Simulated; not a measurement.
Records of electronic-structure calculations.

```json
{"subject": "Stack of 1T-IrSeTe under F-SiSi-F chair, unshifted in a perpendicular field", "lattice_ang": [[3.8548, 0.0, 0.0], [-1.9274, 3.3384, 0.0], [0.0, 0.0, 27.0045]], "atoms": [["Te", 0.6667, 0.3333, 0.3333], ["Ir", 0.0, 0.0, 0.3889], ["Se", 0.3333, 0.6667, 0.4307], ["F", 0.6667, 0.3333, 0.5192], ["Si", 0.6667, 0.3333, 0.5796], ["Si", 0.3333, 0.6667, 0.6066], ["F", 0.3333, 0.6667, 0.6667]], "method": "plane-wave DFT, PBE-D3(BJ), built-in PAW (and 9 further levels or steps)", "program": "unnamed code", "settings_of_one_run": "cutoff 420 eV, 18×18×1 k-mesh, smearing width 0.05 eV, 2 layers, stack of 1T-IrSeTe under F-SiSi-F chair, unshifted", "cost": "17 runs, 63 min in all on 4 threads of Arm Neoverse N1, shared host (the runs of this entry)", "notes": "This run has no spin polarisation although its electron count is odd. The program’s warnings: xc potential rough in thin density. Across the functionals the thickness runs from 9.12 to 9.61 Å; those runs use a coarser k-mesh, so they are to be compared with each other. There is no gap over 0.03 eV, with or without the field. The main runs have no spin polarisation; a magnetic state could lie lower and would change these results. Spin-orbit coupling is left out, which matters for the bands of elements this heavy.", "results": {"gap_without_field": "none", "work_function_upper_face": "5.83 eV", "step_between_the_vacuum_levels": "0.962 eV", "equivalent_conductor_thickness_atoms_held": "9.87 Å", "equivalent_conductor_thickness_lda": "9.61 Å", "equivalent_conductor_thickness_pbe": "9.55 Å", "equivalent_conductor_thickness_r2scan": "9.28 Å", "equivalent_conductor_thickness_hse06": "9.12 Å"}}
```

[Logs are printed without paths, hosts, clocks, repeated set-up lines and the standing remarks that a program may print on its own settings, such as how far it seeks lower states.]

[Hosts, paths, dates, database ids (printed as entryN), source tags and the programs' standing remarks are cut or masked in the printed files.]

[Maps of the electrostatic potential energy from the program leave out the sawtooth potential of an applied field or a dipole correction, so their vacuum need not be flat; planar profiles and work functions include it.]
